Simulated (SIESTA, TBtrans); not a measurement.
# Green-function transport: 2 layers of CdO(001) between Ta(100) leads (relaxed at zero bias, lead layers held), first of a series, part 3 of 4

Aim: the trend of the conductance over a series that starts from 2 layers of CdO(001) between Ta(100) leads (relaxed at zero bias, lead layers held). The current runs along the third cell vector; the first and last atoms are layers of the leads.

SIESTA 5.4.2 and TBtrans 5.4.2; PBE, numerical atomic orbitals (DZP), PseudoDojo norm-conserving files converted to PSML; Green functions with half-infinite leads (the session's first sound run).

So far, conductance (G₀): step 5 (transmission at zero bias, 16 atoms, case layers 2) 0.0514. Also open channels of the lead: step 5 2.56.

## (7) T(E) at 0 V, 19 atoms, case layers 3

This step: PBE, numerical atomic orbitals (DZP), PseudoDojo norm-conserving files converted to PSML; Hamiltonian of the periodic cell between leads' self-energies (TBtrans 5.4.2).

Input file TBT.fdf:

```
TS.Voltage 0 eV
TBT.HS DEV.TSHS
%block TBT.k
  16 0 0 0.0
  0 16 0 0.0
  0 0 1 0.0
%endblock TBT.k
%block TBT.Contour.line
  from -1.02 eV to 1.02 eV
  delta 0.04 eV
  method mid-rule
%endblock TBT.Contour.line
TBT.T.Bulk true
TBT.DOS.Gf true
TBT.T.Eig 0
TBT.Elecs.Eta 0.0001 eV
%include DEV.fdf
```

Command:

```console
$ OMP_NUM_THREADS=1 mpirun -n 4 tbtrans TBT.fdf > s1.tbt0.out
```

Log:

```text
[set-up: chosen lines alone; mixer, timer, moment and ruler lines and repeats of a warning are left out throughout]
                           *  WELCOME TO TBtrans  *
reinit: Reading from file TBT.fdf
reinit: System Label: DEV
tbt: Number of transport k-points = 130
tbt: Electronic temperature (reference)             =  300.0000 K
tbt: No applied bias
tbt:           >> Electrodes <<
tbt: >> Left
tbt:   Chemical shift                               =    0.000000 eV
tbt:   Electronic temperature                       =  300.000000 K
[...]
tbt:   Chemical shift                               =    0.000000 eV
tbt:   Electronic temperature                       =  300.000000 K
tbt:   Electrode self-energy imaginary Eta          =  0.1000E-03 eV
ts:              >> TBtrans contour <<
 Left principal cell is perfect!
 Right principal cell is perfect!
Region (11): [A]-device
  [ 5 -- 15 ]
  [ 1 -- 4 ]
  [ 16 -- 19 ]
  [ 12 -- 15 ]
Region (3): [TRI] device region
tbt: [memory] sum of electrode and sparse: 10.611 MB
tbt: Estimated file size of DEV.TBT.nc: 8.759 MB
[...]
Currents (ensure entire Fermi function window):
Left -> Right, V [V] / I [A]:  0.00000     V /  0.00000     A
Left -> Right, V [V] / P [W]:  0.00000     V /  0.00000     W
```

Run time: 1.7 min. Hardware: 4 MPI ranks of Arm Neoverse V1, shared host; peak memory 0.22 GiB.

One spin. Table of transmission by energy, zero at the Fermi level:

```
energy (eV)  transmission
     -1.000        0.0161
     -0.960        0.0151
     -0.880        0.0131
     -0.840        0.0136
     -0.800        0.0196
     -0.720       0.00766
     -0.680        0.0128
     -0.640       0.00619
     -0.560       0.00312
     -0.520       0.00326
     -0.440       0.00439
     -0.400       0.00533
     -0.360        0.0220
     -0.280        0.0231
     -0.240        0.0273
     -0.200        0.0315
     -0.120        0.0312
     -0.080        0.0355
     -0.040        0.0449
      0.000        0.0499
      0.040        0.0390
      0.080        0.0271
      0.120        0.0222
      0.200        0.0193
      0.240        0.0180
      0.280        0.0167
      0.360        0.0213
      0.400        0.0300
      0.440        0.0349
      0.520        0.0578
      0.560        0.0307
      0.640        0.0491
      0.680        0.0342
      0.720        0.0258
      0.760        0.0556
      0.800        0.0331
      0.840        0.0456
      0.880        0.0681
      0.920        0.0830
      0.960        0.0717
      1.000        0.0706
```

The conductance is 0.0423 G0, 18 % under that of the case layers 2. That is a thermal mean; T at the Fermi level itself gives 0.0499 G0, and T(E) is not smooth near it. The layers next to the electrodes carry up to 4.7 times the density of states of their neighbours, as a mean over the energy window, which a clean join to the bulk electrodes would not give, so these densities of states aren't the junction's own. In two junctions of this kind that were run again with their own Hamiltonian in the electrode layers, the excess vanished and the conductance moved by 4 and 5 % (one of them with a smaller broadening too); single k-points can move more. Per area that is a resistance of 0.0336 Ω µm².

## (8) Transmission at zero bias, 20 atoms, case layers 4

System of this step: 4 layers of CdO(001) between Ta(100) leads as built, then relaxed. The cell holds 20 atoms: 12 Ta, 4 O and 4 Cd. Its edges and angles: a = 3.320 Å, b = 3.320 Å, c = 29.710 Å, α = 90.0°, β = 90.0°, γ = 90.0°. Regions: left electrode layer, 4 atoms (4 Ta); scattering region, 12 atoms (4 Ta, 4 O and 4 Cd); right electrode layer, 4 atoms (4 Ta). The structure's axis is c.

Changed here: layers 4. The self-consistent run for this step, of the same form as before, is left out; it ended after 31 cycles.

TBT.fdf is that of step 7.

Command:

```console
$ OMP_NUM_THREADS=1 mpirun -n 4 tbtrans TBT.fdf > s2.tbt0.out
```

Log:

```text
[set-up: chosen lines alone; mixer, timer, moment and ruler lines and repeats of a warning are left out throughout]
                           *  WELCOME TO TBtrans  *
reinit: Reading from file TBT.fdf
reinit: System Label: DEV
tbt: Number of transport k-points = 130
tbt: Electronic temperature (reference)             =  300.0000 K
tbt: No applied bias
tbt:           >> Electrodes <<
tbt: >> Left
tbt:   Chemical shift                               =    0.000000 eV
tbt:   Electronic temperature                       =  300.000000 K
[...]
tbt:   Chemical shift                               =    0.000000 eV
tbt:   Electronic temperature                       =  300.000000 K
tbt:   Electrode self-energy imaginary Eta          =  0.1000E-03 eV
ts:              >> TBtrans contour <<
 Left principal cell is perfect!
 Right principal cell is perfect!
Region (12): [A]-device
  [ 5 -- 16 ]
  [ 1 -- 4 ]
  [ 17 -- 20 ]
  [ 12 -- 16 ]
Region (4): [TRI] device region
tbt: [memory] sum of electrode and sparse: 10.386 MB
tbt: Estimated file size of DEV.TBT.nc: 9.088 MB
[...]
Currents (ensure entire Fermi function window):
Left -> Right, V [V] / I [A]:  0.00000     V /  0.00000     A
Left -> Right, V [V] / P [W]:  0.00000     V /  0.00000     W
```

Elapsed: 96 s, on 4 MPI ranks; peak memory 0.22 GiB.

One spin. Table of transmission by energy, zero at the Fermi level:

```csv
energy (eV),transmission
-1.000,0.00317
-0.960,0.00153
-0.880,0.00163
-0.840,0.00163
-0.800,0.00163
-0.720,0.00195
-0.680,0.00266
-0.640,0.00649
-0.560,0.00469
-0.520,0.0109
-0.440,0.00202
-0.400,0.00218
-0.360,0.0217
-0.280,0.0132
-0.240,0.00874
-0.200,0.00772
-0.120,0.00973
-0.080,0.0147
-0.040,0.0356
0.000,0.0288
0.040,0.0126
0.080,0.0138
0.120,0.0166
0.160,0.0297
0.200,0.0258
0.240,0.0335
0.280,0.0369
0.360,0.0370
0.400,0.0379
0.440,0.0441
0.520,0.0205
0.560,0.0242
0.640,0.0228
0.680,0.0420
0.720,0.0171
0.800,0.0128
0.840,0.0137
0.880,0.0172
0.960,0.0326
1.000,0.0480
```

The conductance is 0.0232 G0, 0.45 times that of the case layers 2. That is a thermal mean; T at the Fermi level itself gives 0.0288 G0, and T(E) is not smooth near it. Per area that is a resistance of 0.0612 Ω µm².

## (9) T(E) at 0 V, 23 atoms, case layers 5

System of this step: 5 layers of CdO(001) between Ta(100) leads as built, then relaxed. The cell holds 23 atoms: 13 Ta, 5 O and 5 Cd. Cell: a = 3.320 Å, b = 3.320 Å, c = 33.720 Å, α = 90.0°, β = 90.0°, γ = 90.0°. Regions: left electrode layer, 4 atoms (4 Ta); scattering region, 15 atoms (5 Ta, 5 O and 5 Cd); right electrode layer, 4 atoms (4 Ta). The structure's axis is c.

Changed here: layers 5. The self-consistent run for this step, of the same form as before, is left out; it ended after 32 cycles.

TBT.fdf is that of step 8.

Command:

```console
$ OMP_NUM_THREADS=1 mpirun -n 4 tbtrans TBT.fdf > s3.tbt0.out
```

Log:

```text
[set-up: chosen lines alone; mixer, timer, moment and ruler lines and repeats of a warning are left out throughout]
                           *  WELCOME TO TBtrans  *
reinit: Reading from file TBT.fdf
reinit: System Label: DEV
tbt: Number of transport k-points = 130
tbt: Electronic temperature (reference)             =  300.0000 K
tbt: No applied bias
tbt:           >> Electrodes <<
tbt: >> Left
tbt:   Chemical shift                               =    0.000000 eV
tbt:   Electronic temperature                       =  300.000000 K
[...]
tbt:   Chemical shift                               =    0.000000 eV
tbt:   Electronic temperature                       =  300.000000 K
tbt:   Electrode self-energy imaginary Eta          =  0.1000E-03 eV
ts:              >> TBtrans contour <<
 Left principal cell is perfect!
 Right principal cell is perfect!
Region (15): [A]-device
  [ 5 -- 19 ]
  [ 1 -- 4 ]
  [ 20 -- 23 ]
  [ 16 -- 19 ]
Region (4): [TRI] device region
tbt: [memory] sum of electrode and sparse: 11.335 MB
tbt: Estimated file size of DEV.TBT.nc: 10.379 MB
[...]
Currents (ensure entire Fermi function window):
Left -> Right, V [V] / I [A]:  0.00000     V /  0.00000     A
Left -> Right, V [V] / P [W]:  0.00000     V /  0.00000     W
```

Run time: 99 s. Hardware: 4 MPI ranks; peak memory 0.24 GiB.

One spin. The transmission by energy, zero at the Fermi level:

```csv
energy (eV),transmission
-1.000,0.00218
-0.920,8.3e-4
-0.800,6.6e-4
-0.720,3.5e-4
-0.600,1.9e-4
-0.520,6.9e-4
-0.440,0.00207
-0.400,0.0136
-0.320,0.0121
-0.240,0.0114
-0.200,0.0320
-0.160,0.0199
-0.040,0.0349
0.000,0.0216
0.040,0.0379
0.120,0.0412
0.160,0.0400
0.240,0.0305
0.320,0.0202
0.440,0.0130
0.520,0.00558
0.600,0.00313
0.640,0.0279
0.720,0.00660
0.800,0.0171
0.920,0.0549
1.000,0.0720
```

The conductance is 0.0292 G0, 0.57 times that of the case layers 2. That is a thermal mean; T at the Fermi level itself gives 0.0216 G0, and T(E) is not smooth near it. The layers next to the electrodes carry up to 4.7 times the density of states of their neighbours, as a mean over the energy window, which a clean join to the bulk electrodes would not give, so these densities of states aren't the junction's own. In two junctions of this kind that were run again with their own Hamiltonian in the electrode layers, the excess vanished and the conductance moved by 4 and 5 % (one of them with a smaller broadening too); single k-points can move more. Per area that is a resistance of 0.0487 Ω µm².

## (10) Transmission at zero bias, 24 atoms, case layers 6

System of this step: 6 layers of CdO(001) between Ta(100) leads as built, then relaxed. The cell holds 24 atoms: 12 Ta, 6 O and 6 Cd. Cell: a = 3.320 Å, b = 3.320 Å, c = 34.410 Å, α = 90.0°, β = 90.0°, γ = 90.0°. Regions: left electrode layer, 4 atoms (4 Ta); scattering region, 16 atoms (4 Ta, 6 O and 6 Cd); right electrode layer, 4 atoms (4 Ta). The structure's axis is c.

Changed here: layers 6. The self-consistent run for this step, of the same form as before, is left out; it ended after 30 cycles.

TBT.fdf is that of step 9.

Command:

```console
$ OMP_NUM_THREADS=1 mpirun -n 4 tbtrans TBT.fdf > s4.tbt0.out
```

Log:

```text
[set-up: chosen lines alone; mixer, timer, moment and ruler lines and repeats of a warning are left out throughout]
                           *  WELCOME TO TBtrans  *
reinit: Reading from file TBT.fdf
reinit: System Label: DEV
tbt: Number of transport k-points = 130
tbt: Electronic temperature (reference)             =  300.0000 K
tbt: No applied bias
tbt:           >> Electrodes <<
tbt: >> Left
tbt:   Chemical shift                               =    0.000000 eV
tbt:   Electronic temperature                       =  300.000000 K
[...]
tbt:   Chemical shift                               =    0.000000 eV
tbt:   Electronic temperature                       =  300.000000 K
tbt:   Electrode self-energy imaginary Eta          =  0.1000E-03 eV
ts:              >> TBtrans contour <<
 Left principal cell is perfect!
 Right principal cell is perfect!
Region (16): [A]-device
  [ 5 -- 20 ]
  [ 1 -- 4 ]
  [ 21 -- 24 ]
  [ 16 -- 20 ]
Region (5): [TRI] device region
tbt: [memory] sum of electrode and sparse: 11.120 MB
tbt: Estimated file size of DEV.TBT.nc: 10.707 MB
[...]
Currents (ensure entire Fermi function window):
Left -> Right, V [V] / I [A]:  0.00000     V /  0.00000     A
Left -> Right, V [V] / P [W]:  0.00000     V /  0.00000     W
```

Run time: 1.7 min. Hardware: 4 MPI ranks; peak memory 0.24 GiB.

One spin. Table of transmission by energy, zero at the Fermi level:

| energy (eV) | transmission |
| --- | --- |
| -1.000 | 2.0e-4 |
| -0.920 | 2.3e-4 |
| -0.880 | 3.0e-4 |
| -0.800 | 0.00102 |
| -0.720 | 2.5e-4 |
| -0.640 | 8.7e-4 |
| -0.600 | 5.5e-4 |
| -0.520 | 1.5e-4 |
| -0.440 | 1.6e-4 |
| -0.360 | 7.7e-4 |
| -0.320 | 0.0123 |
| -0.240 | 0.00112 |
| -0.160 | 0.0331 |
| -0.120 | 0.0330 |
| -0.040 | 0.0204 |
| 0.000 | 0.0199 |
| 0.040 | 0.0715 |
| 0.120 | 0.0291 |
| 0.160 | 0.0233 |
| 0.240 | 0.0168 |
| 0.320 | 0.0158 |
| 0.360 | 0.0265 |
| 0.440 | 0.0134 |
| 0.480 | 0.0226 |
| 0.520 | 0.00627 |
| 0.600 | 0.00347 |
| 0.640 | 0.00406 |
| 0.720 | 0.00965 |
| 0.800 | 0.0538 |
| 0.880 | 0.0187 |
| 0.920 | 0.0266 |
| 1.000 | 0.0536 |

The conductance is 0.0324 G0, 0.63 times that of the case layers 2. That is a thermal mean; T at the Fermi level itself gives 0.0199 G0, and T(E) is not smooth near it. Per area that is a resistance of 0.0439 Ω µm².

## (11) T(E) at 0 V, 27 atoms, case layers 7

System of this step: 7 layers of CdO(001) between Ta(100) leads as built, then relaxed. The cell holds 27 atoms: 13 Ta, 7 O and 7 Cd. Its edges and angles: a = 3.320 Å, b = 3.320 Å, c = 38.420 Å, α = 90.0°, β = 90.0°, γ = 90.0°. Regions: left electrode layer, 4 atoms (4 Ta); scattering region, 19 atoms (5 Ta, 7 O and 7 Cd); right electrode layer, 4 atoms (4 Ta). The structure's axis is c.

Changed here: layers 7. The self-consistent run for this step, of the same form as before, is left out; it ended after 29 cycles.

TBT.fdf is that of step 10.

Command:

```console
$ OMP_NUM_THREADS=1 mpirun -n 4 tbtrans TBT.fdf > s5.tbt0.out
```

Log:

```text
[set-up: chosen lines alone; mixer, timer, moment and ruler lines and repeats of a warning are left out throughout]
                           *  WELCOME TO TBtrans  *
reinit: Reading from file TBT.fdf
reinit: System Label: DEV
tbt: Number of transport k-points = 130
tbt: Electronic temperature (reference)             =  300.0000 K
tbt: No applied bias
tbt:           >> Electrodes <<
tbt: >> Left
tbt:   Chemical shift                               =    0.000000 eV
tbt:   Electronic temperature                       =  300.000000 K
[...]
tbt:   Chemical shift                               =    0.000000 eV
tbt:   Electronic temperature                       =  300.000000 K
tbt:   Electrode self-energy imaginary Eta          =  0.1000E-03 eV
ts:              >> TBtrans contour <<
 Left principal cell is perfect!
 Right principal cell is perfect!
Region (19): [A]-device
  [ 5 -- 23 ]
  [ 1 -- 4 ]
  [ 24 -- 27 ]
  [ 20 -- 23 ]
Region (5): [TRI] device region
tbt: [memory] sum of electrode and sparse: 12.052 MB
tbt: Estimated file size of DEV.TBT.nc: 11.998 MB
[...]
Currents (ensure entire Fermi function window):
Left -> Right, V [V] / I [A]:  0.00000     V /  0.00000     A
Left -> Right, V [V] / P [W]:  0.00000     V /  0.00000     W
```

Elapsed: 99 s, on 4 MPI ranks; peak memory 0.24 GiB.

One spin. Table of transmission by energy, zero at the Fermi level:

```csv
energy (eV),transmission
-1.000,1.3e-4
-0.920,1.0e-4
-0.880,8.6e-5
-0.800,7.7e-5
-0.720,0.00275
-0.640,1.0e-4
-0.600,8.3e-5
-0.520,0.00407
-0.440,1.4e-4
-0.360,2.6e-4
-0.320,3.9e-4
-0.240,0.00331
-0.160,0.00357
-0.120,0.00433
-0.040,0.0353
0.000,0.0330
0.040,0.0295
0.120,0.0222
0.160,0.0260
0.240,0.0153
0.320,0.0207
0.360,0.0156
0.440,0.0277
0.520,0.0258
0.560,0.0372
0.600,0.0181
0.640,0.0132
0.720,0.00465
0.800,0.0335
0.880,0.0112
0.920,0.0138
1.000,0.0501
```

The conductance is 0.0298 G0, 0.58 times that of the case layers 2. The layers next to the electrodes carry up to 8.0 times the density of states of their neighbours, as a mean over the energy window, which a clean join to the bulk electrodes would not give, so these densities of states aren't the junction's own. In two junctions of this kind that were run again with their own Hamiltonian in the electrode layers, the excess vanished and the conductance moved by 4 and 5 % (one of them with a smaller broadening too); single k-points can move more. Per area that is a resistance of 0.0478 Ω µm².

## (12) The series together

The series side by side:

```
    case  conductance (G₀)
layers 2           0.05137
layers 3           0.04234
layers 4           0.02324
layers 5           0.02918
layers 6           0.03239
layers 7           0.02977
```

(Continued in part 4 of 4.)

[Logs are printed without paths, hosts, clocks, repeated set-up lines and the standing remarks that a program may print on its own settings, such as how far it seeks lower states.]

[Hosts, paths, dates, database ids (printed as entryN), source tags and the programs' standing remarks are cut or masked in the printed files.]

[The hand estimate by Mott's formula is printed only where it lies within 25 % of the full integral.]
